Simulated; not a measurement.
# Calculated records

```cif
data_csli
_symmetry_space_group_name_H-M 'I4_1/amd:1'
_symmetry_Int_Tables_number 141
_cell_length_a 6.8015
_cell_length_b 6.8015
_cell_length_c 9.5729
_cell_angle_alpha 90.000
_cell_angle_beta 90.000
_cell_angle_gamma 90.000
_cell_volume 442.85
loop_
_atom_site_label
_atom_site_type_symbol
_atom_site_symmetry_multiplicity
_atom_site_Wyckoff_symbol
_atom_site_fract_x
_atom_site_fract_y
_atom_site_fract_z
_atom_site_occupancy
Cs1 Cs 4 a 0.00000 0.00000 0.00000 1
Li1 Li 4 b 0.00000 0.00000 0.50000 1
_calc_subject 'CsLi, from a guessed structure to a relaxed one'
_calc_method 'DFT, PBE, plane-wave PAW, files of the set soft_1, scalar-relativistic, no spin, cell and ions relaxed at zero pressure; PAW set soft_1'
_calc_program 'unnamed code'
_calc_settings 'cutoff 420 eV, 6×6×6 k-mesh, Fermi-Dirac occupations, smearing width 0.05 eV, PAW set soft 1'
_calc_cost '1 run, 15 s in all on 4 threads of Intel Xeon Platinum 8259CL at 2.50GHz (Skylake/Cascade Lake), shared host (the runs of this entry)'
_calc_notes 'Spin-orbit coupling is left out, which can matter for elements this heavy.'
_calc_space_group_relaxed 'I4_1/amd'
_calc_conventional_cell 'a = 6.802, b = 6.802, c = 9.573 Å; α = 90.0°, β = 90.0°, γ = 90.0°'
_calc_volume_per_atom '55.36 Å³ (guess 48.31)'
```

[Logs are printed without paths, hosts, clocks, repeated set-up lines and the standing remarks that a program may print on its own settings, such as how far it seeks lower states.]

[Hosts, paths, dates, database ids (printed as entryN), source tags and the programs' standing remarks are cut or masked in the printed files.]
